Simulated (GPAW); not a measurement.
# Dielectric function and optical constants of Mo

Aim: the dielectric function of Mo, and the optical constants that follow from it.

Calculated with GPAW 26.7.0; DFT, PBE, plane-wave PAW (GPAW data sets), scalar-relativistic, RPA, optical limit.

**1. Set-up**

It takes space group Im-3m (No. 229, cubic). Conventional cell: a = 3.147 Å, b = 3.147 Å, c = 3.147 Å, α = 90.00°, β = 90.00°, γ = 90.00°. Mo has 8 Mo at 2.73 Å nearest.

Structure file:

```cif
data_structure
_symmetry_space_group_name_H-M 'P 1'
_symmetry_Int_Tables_number 1
_cell_length_a 2.7252
_cell_length_b 2.7252
_cell_length_c 2.7252
_cell_angle_alpha 109.471
_cell_angle_beta 109.471
_cell_angle_gamma 109.471
_cell_volume 15.58
loop_
_atom_site_label
_atom_site_type_symbol
_atom_site_fract_x
_atom_site_fract_y
_atom_site_fract_z
_atom_site_occupancy
Mo1 Mo 0.00000 0.00000 0.00000 1
```

**2. Ground state**

First the ground state: is it a metal or has it a gap?

This step: DFT, PBE, plane-wave PAW (GPAW data sets), scalar-relativistic, ground state (GPAW 26.7.0).

Input file gs.py:

```python
from ase import Atoms
from ase.dft.bandgap import bandgap
from gpaw import GPAW, PW, FermiDirac

atoms = Atoms(['Mo'],
              cell=[[-1.573415000000, 1.573415000000, 1.573415000000],
                    [1.573415000000, -1.573415000000, 1.573415000000],
                    [1.573415000000, 1.573415000000, -1.573415000000]],
              scaled_positions=[[0.000000000000, 0.000000000000, 0.000000000000]],
              pbc=[True, True, True])
atoms.calc = GPAW(mode=PW(450), xc='PBE', kpts={'size': (10, 10, 10), 'gamma': True},
                  occupations=FermiDirac(0.05), maxiter=150, txt='gs.txt')
print('energy (eV)', atoms.get_potential_energy())
print('Fermi level (eV)', atoms.calc.get_fermi_level())
print('valence electrons', atoms.calc.get_number_of_electrons())
print('gap (eV)', bandgap(atoms.calc, output=None)[0])
print('direct gap (eV)', bandgap(atoms.calc, direct=True, output=None)[0])
atoms.calc.write('gs.gpw')
```

Run with:

```console
$ OMP_NUM_THREADS=1 python gs.py
```

Numbers of over 12 decimals in the logs are rounded to 6 here.

The log of the run:

```text
__  _  _
 | _ |_)|_||  |
 |__||  | ||/\| - 26.7.0

Versions:
  Python: 3.12.14
  ASE:    3.29.0
  Numpy:  2.5.5
  Scipy:  1.18.1
  Libxc:  7.0.0

Input parameters:
  mode=PW(ecut=450.000000),
  kpts=MonkhorstPack(size=(10, 10, 10), gamma=True),
  maxiter=150,
  occupations=Occupations(name='fermi-dirac', width=0.05, fixmagmom=False),
  xc=XC(name='PBE')

Diagonalizing LCAO Hamiltonian
Converting LCAO to pw mode

       Mo

Atoms  # Å, Bohr magnetons
|   | symbol |        x |        y |        z |    initial magnetic moments |
| 0 |     Mo | 0.000000 | 0.000000 | 0.000000 | ( 0.0000,  0.0000,  0.0000) |

Unit cell  # Å
| periodic |         x |         y |         z |  lengths |     angles |
|      yes | -1.573415 |  1.573415 |  1.573415 | 2.725235 | 109.471221 |
|      yes |  1.573415 | -1.573415 |  1.573415 | 2.725235 | 109.471221 |
|      yes |  1.573415 |  1.573415 | -1.573415 | 2.725235 | 109.471221 |

Number of symmetries: 48
Symmetry operations  # r_c * U_cc + t_c -> r_c
|    | kind |            matrix            |
|  0 |  σ   |  1, 1, 1,  0, 0,-1,  0,-1, 0 |
|  1 |  C4  |  1, 1, 1,  0, 0,-1, -1, 0, 0 |
|  2 |  C2  |  1, 1, 1,  0,-1, 0,  0, 0,-1 |
|  3 |  S6  |  1, 1, 1,  0,-1, 0, -1, 0, 0 |
|  4 |  S6  |  1, 1, 1, -1, 0, 0,  0, 0,-1 |
|  5 |  C4  |  1, 1, 1, -1, 0, 0,  0,-1, 0 |
|  6 |  E   |  1, 0, 0,  0, 1, 0,  0, 0, 1 |
|  7 |  σ   |  1, 0, 0,  0, 1, 0, -1,-1,-1 |
|  8 |  σ   |  1, 0, 0,  0, 0, 1,  0, 1, 0 |
|  9 |  C3  |  1, 0, 0,  0, 0, 1, -1,-1,-1 |
| 10 |  C3  |  1, 0, 0, -1,-1,-1,  0, 1, 0 |
| 11 |  σ   |  1, 0, 0, -1,-1,-1,  0, 0, 1 |
| 12 |  σ   |  0, 1, 0,  1, 0, 0,  0, 0, 1 |
| 13 |  C2  |  0, 1, 0,  1, 0, 0, -1,-1,-1 |
| 14 |  C3  |  0, 1, 0,  0, 0, 1,  1, 0, 0 |
| 15 |  S4  |  0, 1, 0,  0, 0, 1, -1,-1,-1 |
| 16 |  S4  |  0, 1, 0, -1,-1,-1,  1, 0, 0 |
| 17 |  C3  |  0, 1, 0, -1,-1,-1,  0, 0, 1 |
| 18 |  C3  |  0, 0, 1,  1, 0, 0,  0, 1, 0 |
| 19 |  S4  |  0, 0, 1,  1, 0, 0, -1,-1,-1 |
| 20 |  σ   |  0, 0, 1,  0, 1, 0,  1, 0, 0 |
| 21 |  C3  |  0, 0, 1,  0, 1, 0, -1,-1,-1 |
| 22 |  C2  |  0, 0, 1, -1,-1,-1,  1, 0, 0 |
| 23 |  S4  |  0, 0, 1, -1,-1,-1,  0, 1, 0 |
| 24 |  C4  |  0, 0,-1,  1, 1, 1,  0,-1, 0 |
| 25 |  σ   |  0, 0,-1,  1, 1, 1, -1, 0, 0 |
| 26 |  S6  |  0, 0,-1,  0,-1, 0,  1, 1, 1 |
| 27 |  C2  |  0, 0,-1,  0,-1, 0, -1, 0, 0 |
| 28 |  C4  |  0, 0,-1, -1, 0, 0,  1, 1, 1 |
| 29 |  S6  |  0, 0,-1, -1, 0, 0,  0,-1, 0 |
| 30 |  S6  |  0,-1, 0,  1, 1, 1,  0, 0,-1 |
| 31 |  C4  |  0,-1, 0,  1, 1, 1, -1, 0, 0 |
| 32 |  C4  |  0,-1, 0,  0, 0,-1,  1, 1, 1 |
| 33 |  S6  |  0,-1, 0,  0, 0,-1, -1, 0, 0 |
| 34 |  σ   |  0,-1, 0, -1, 0, 0,  1, 1, 1 |
| 35 |  C2  |  0,-1, 0, -1, 0, 0,  0, 0,-1 |
| 36 |  C2  | -1, 0, 0,  1, 1, 1,  0, 0,-1 |
| 37 |  S6  | -1, 0, 0,  1, 1, 1,  0,-1, 0 |
| 38 |  S6  | -1, 0, 0,  0, 0,-1,  1, 1, 1 |
| 39 |  C2  | -1, 0, 0,  0, 0,-1,  0,-1, 0 |
| 40 |  C2  | -1, 0, 0,  0,-1, 0,  1, 1, 1 |
| 41 |  i   | -1, 0, 0,  0,-1, 0,  0, 0,-1 |
| 42 |  S4  | -1,-1,-1,  1, 0, 0,  0, 1, 0 |
| 43 |  C3  | -1,-1,-1,  1, 0, 0,  0, 0, 1 |
| 44 |  C3  | -1,-1,-1,  0, 1, 0,  1, 0, 0 |
| 45 |  σ   | -1,-1,-1,  0, 1, 0,  0, 0, 1 |
| 46 |  S4  | -1,-1,-1,  0, 0, 1,  1, 0, 0 |
| 47 |  C2  | -1,-1,-1,  0, 0, 1,  0, 1, 0 |

BZ-sampling:
  Number of BZ points: 1000
  Number of IBZ points: 47

  Monkhorst-Pack size: [10, 10, 10]
  Monkhorst-Pack shift: [0.05, 0.05, 0.05]

K-points  # in reciprocal-cell coordinates
|     |                                coordinates |     weight |
|   0 | (  0.00000000,   0.00000000,   0.00000000) | 0.00100000 |
|   1 | (  0.10000000,   0.00000000,   0.00000000) | 0.01200000 |
|   2 | (  0.10000000,   0.10000000,  -0.10000000) | 0.00600000 |
|   3 | (  0.20000000,   0.00000000,  -0.10000000) | 0.02400000 |
|   4 | (  0.20000000,   0.00000000,   0.00000000) | 0.01200000 |
|   5 | (  0.20000000,   0.10000000,  -0.10000000) | 0.02400000 |
|   6 | (  0.20000000,   0.20000000,  -0.20000000) | 0.00600000 |
|   7 | (  0.30000000,  -0.10000000,  -0.10000000) | 0.00800000 |
|   8 | (  0.30000000,   0.00000000,  -0.10000000) | 0.04800000 |
|   9 | (  0.30000000,   0.00000000,   0.00000000) | 0.01200000 |
| ... |                                            |            |
|  46 | (  0.50000000,   0.50000000,   0.50000000) | 0.00100000 |

Plane wave coefficients: 370
Cutoff: 450.000000 eV

Spin-components: 1 (collinear spins)
Bands:           13
Projectors:      6
Spin-degeneracy: 2
Datatype:        complex128

Parallelization:
  kpt:    1
  domain: 1
  band:   1

Density:
  Valence electrons: 14.0
  Components: 1
  Grid points: [14 14 14]
  Charge: 0.0  # |e|

Potential:
  Grid points: [14 14 14]

species:
  Mo:
    name:    Molybdenum
    id:
    Z:       42.0
    valence: 14
    core:    28
    charge:  0.0  # [|e|]
    compensation charges:
      type: gauss
      rc: 0.38  # [Å]
      lmax: 2
    cutoffs:
      filter: 2.16  # [Å]
      core: 1.42  # [Å]
    projectors
    | kind |    occ | energy [eV] | rcut [Å] |
    |   4s |  2.000 |     -64.307 |    1.238 |
    |   5s |  1.000 |      -4.084 |    1.238 |
    |   4p |  6.000 |     -38.491 |    1.296 |
    |   5p |  0.000 |      -1.044 |    1.296 |
    |   4d |  5.000 |      -3.754 |    1.296 |
    |    d |        |      23.458 |    1.296 |

    Using partial waves for Mo as LCAO basis

Reference energy: -110134.072632  # eV

eigensolver:
  PPCG
  Converge bands: occupied
  niter=2

density mixing:
  MSR1-Mixer
  Pratt-step length: 0.05
  Maximum mixing coefficient: 0.75
  Old densities: 10
  SVD Regularization: 0.005
  Good broyden scale: 1.0
  Trust region scale: 1.0
  Backstep threshold: 4.0
  History deletion threshold: 6.0
  Fourier metric: weight=20.0, sigma=0.015

occupation numbers:
  Fermi-Dirac:
    width: 0.0500  # eV

poisson solver:
  ecut: 3600.000000  # eV

xc functional:
  name: PBE with 2 nearest neighbor stencil

convergence criteria:
- Maximum [total energy] change in last 3 cyles: 0.0005 eV / valence electron
- Maximum integral of absolute [dens]ity change: 0.0001 electrons / valence electron
- Maximum integral of absolute [eigenst]ate change: 4e-08 eV^2 / valence electron
maximum number of iterations: 150

SCF iterations
|iter     |      energy | eigst |  dens |
|iter:   1||  -12.138750 | +0.37 |       |
|iter:   2||  -11.974023 | -2.04 | -0.99 |
|iter:   3||  -11.232887 | -1.10 | -1.03 |
|iter:   4||  -11.235259 | -3.41 | -1.92 |
|iter:   5||  -11.236815c| -3.90 | -2.17 |
|iter:   6||  -11.236817c| -6.04 | -3.61 |
|iter:   7||  -11.236816c| -6.99 | -3.99 |
|iter:   8||  -11.236816c| -8.29c| -5.06c|

Converged in 8 steps
SCF loop duration: 3.603 s (0.450 s/step)
Energy contributions relative to reference atoms: (reference = -110134.072632)

Energy contributions:
  Kinetic:         -11.866937
  Coulomb:           6.524404
  Zero:             -0.257658
  External:          0.000000
  Xc:               -5.632435
  Entropy:          -0.008382
  Spinorbit:         0.000000
  ----------------------------
  Free energy:     -11.241007
  Extrapolated:    -11.236816

dipole moment: (-5.884566, -5.884566, -5.884566)  # |e|*Ang

Fermi level: 13.694
Eigenvalues  # (at kpt = [0.000, 0.000, 0.000])
| band index |      eig [eV] | occ [0-2] |
|          0 |       -47.722 |     2.000 |
|          1 |       -21.029 |     2.000 |
|          2 |       -21.029 |     2.000 |
|          3 |       -21.029 |     2.000 |
|          4 |         6.401 |     2.000 |
|          5 |        12.243 |     2.000 |
|          6 |        12.243 |     2.000 |
|          7 |        12.243 |     2.000 |
|          8 |        15.224 |     0.000 |
|          9 |        15.224 |     0.000 |
|         10 |        39.794 |     0.000 |
|         11 |        39.794 |     0.000 |
|         12 |        43.631 |     0.000 |

No gap
No difference between direct/indirect transitions

--- standard output ---
energy (eV) -11.236816
Fermi level (eV) 13.694065
valence electrons 14.0
gap (eV) 0.0
direct gap (eV) 0.0
```

Run time: 5.5 s. Hardware: 1 thread of Arm Neoverse V1, shared host; peak memory 0.12 GiB.

This step gave:

```
energy       : -11.24 eV
Fermi energy : 13.69 eV
electrons    : 14
```

There are states at the Fermi level within the smearing, so the occupations stay smeared and the carriers get a Drude term.

**3. Bands for the response**

At the fixed density, many empty bands are solved on the mesh of the response, since the spectrum sums over them.

This step: DFT, PBE, plane-wave PAW (GPAW data sets), scalar-relativistic, bands at fixed density (GPAW 26.7.0).

Input file nscf.py:

```python
from ase.dft.bandgap import bandgap
from gpaw import GPAW, FermiDirac

calc = GPAW('gs.gpw').fixed_density(kpts={'size': (24, 24, 24), 'gamma': True}, nbands=24, convergence={'bands': 18},
                                    occupations=FermiDirac(0.05), txt='nscf.txt')
print('gap (eV)', bandgap(calc, output=None)[0])
print('direct gap (eV)', bandgap(calc, direct=True, output=None)[0])
print('top band over the Fermi level (eV)', min(calc.get_eigenvalues(kpt=k)[17] for k in range(len(calc.get_ibz_k_points()))) - calc.get_fermi_level())
calc.write('full.gpw', mode='all')
```

Run with:

```console
$ OMP_NUM_THREADS=1 python nscf.py
```

The log of the run:

```text
Diagonalizing LCAO Hamiltonian
Converting LCAO to pw mode
convergence criteria:
- Maximum integral of absolute [eigenst]ate change: 4e-08 eV^2 / valence electron
maximum number of iterations: 150

SCF iterations
|iter     |      energy | eigst |  dens |
|iter:   1||             | +2.88 |       |
|iter:   2||             | +0.41 |       |
|iter:   3||             | -1.69 |       |
|iter:   4||             | -3.97 |       |
|iter:   5||             | -6.03 |       |
|iter:   6||             | -7.57c|       |
SCF steps: 6
  __  _  _
 | _ |_)|_||  |
 |__||  | ||/\| - 26.7.0

Versions:
  Python: 3.12.14
  ASE:    3.29.0
  Numpy:  2.5.5
  Scipy:  1.18.1
  Libxc:  7.0.0

Input parameters:
  mode=PW(ecut=450.000000),
  convergence={'bands': 18},
  gpts=array([14, 14, 14]),
  kpts=MonkhorstPack(size=(24, 24, 24), gamma=True),
  maxiter=150,
  nbands=24,
  occupations=Occupations(name='fermi-dirac', width=0.05, fixmagmom=False),
  parallel={},
  xc=XC(name='PBE')

--- standard output ---
gap (eV) 0.0
direct gap (eV) 0.0
top band over the Fermi level (eV) 28.831042
```

The job ended after 44 s (1 thread; peak memory 0.21 GiB).

(Continued in part 2 of 2.)

[Machine, clock and banner lines and Python warnings are left out of the logs.]

[Logs are printed without paths, hosts, clocks, repeated set-up lines and the standing remarks that a program may print on its own settings, such as how far it seeks lower states.]

[Hosts, paths, dates, database ids (printed as entryN), source tags and the programs' standing remarks are cut or masked in the printed files.]
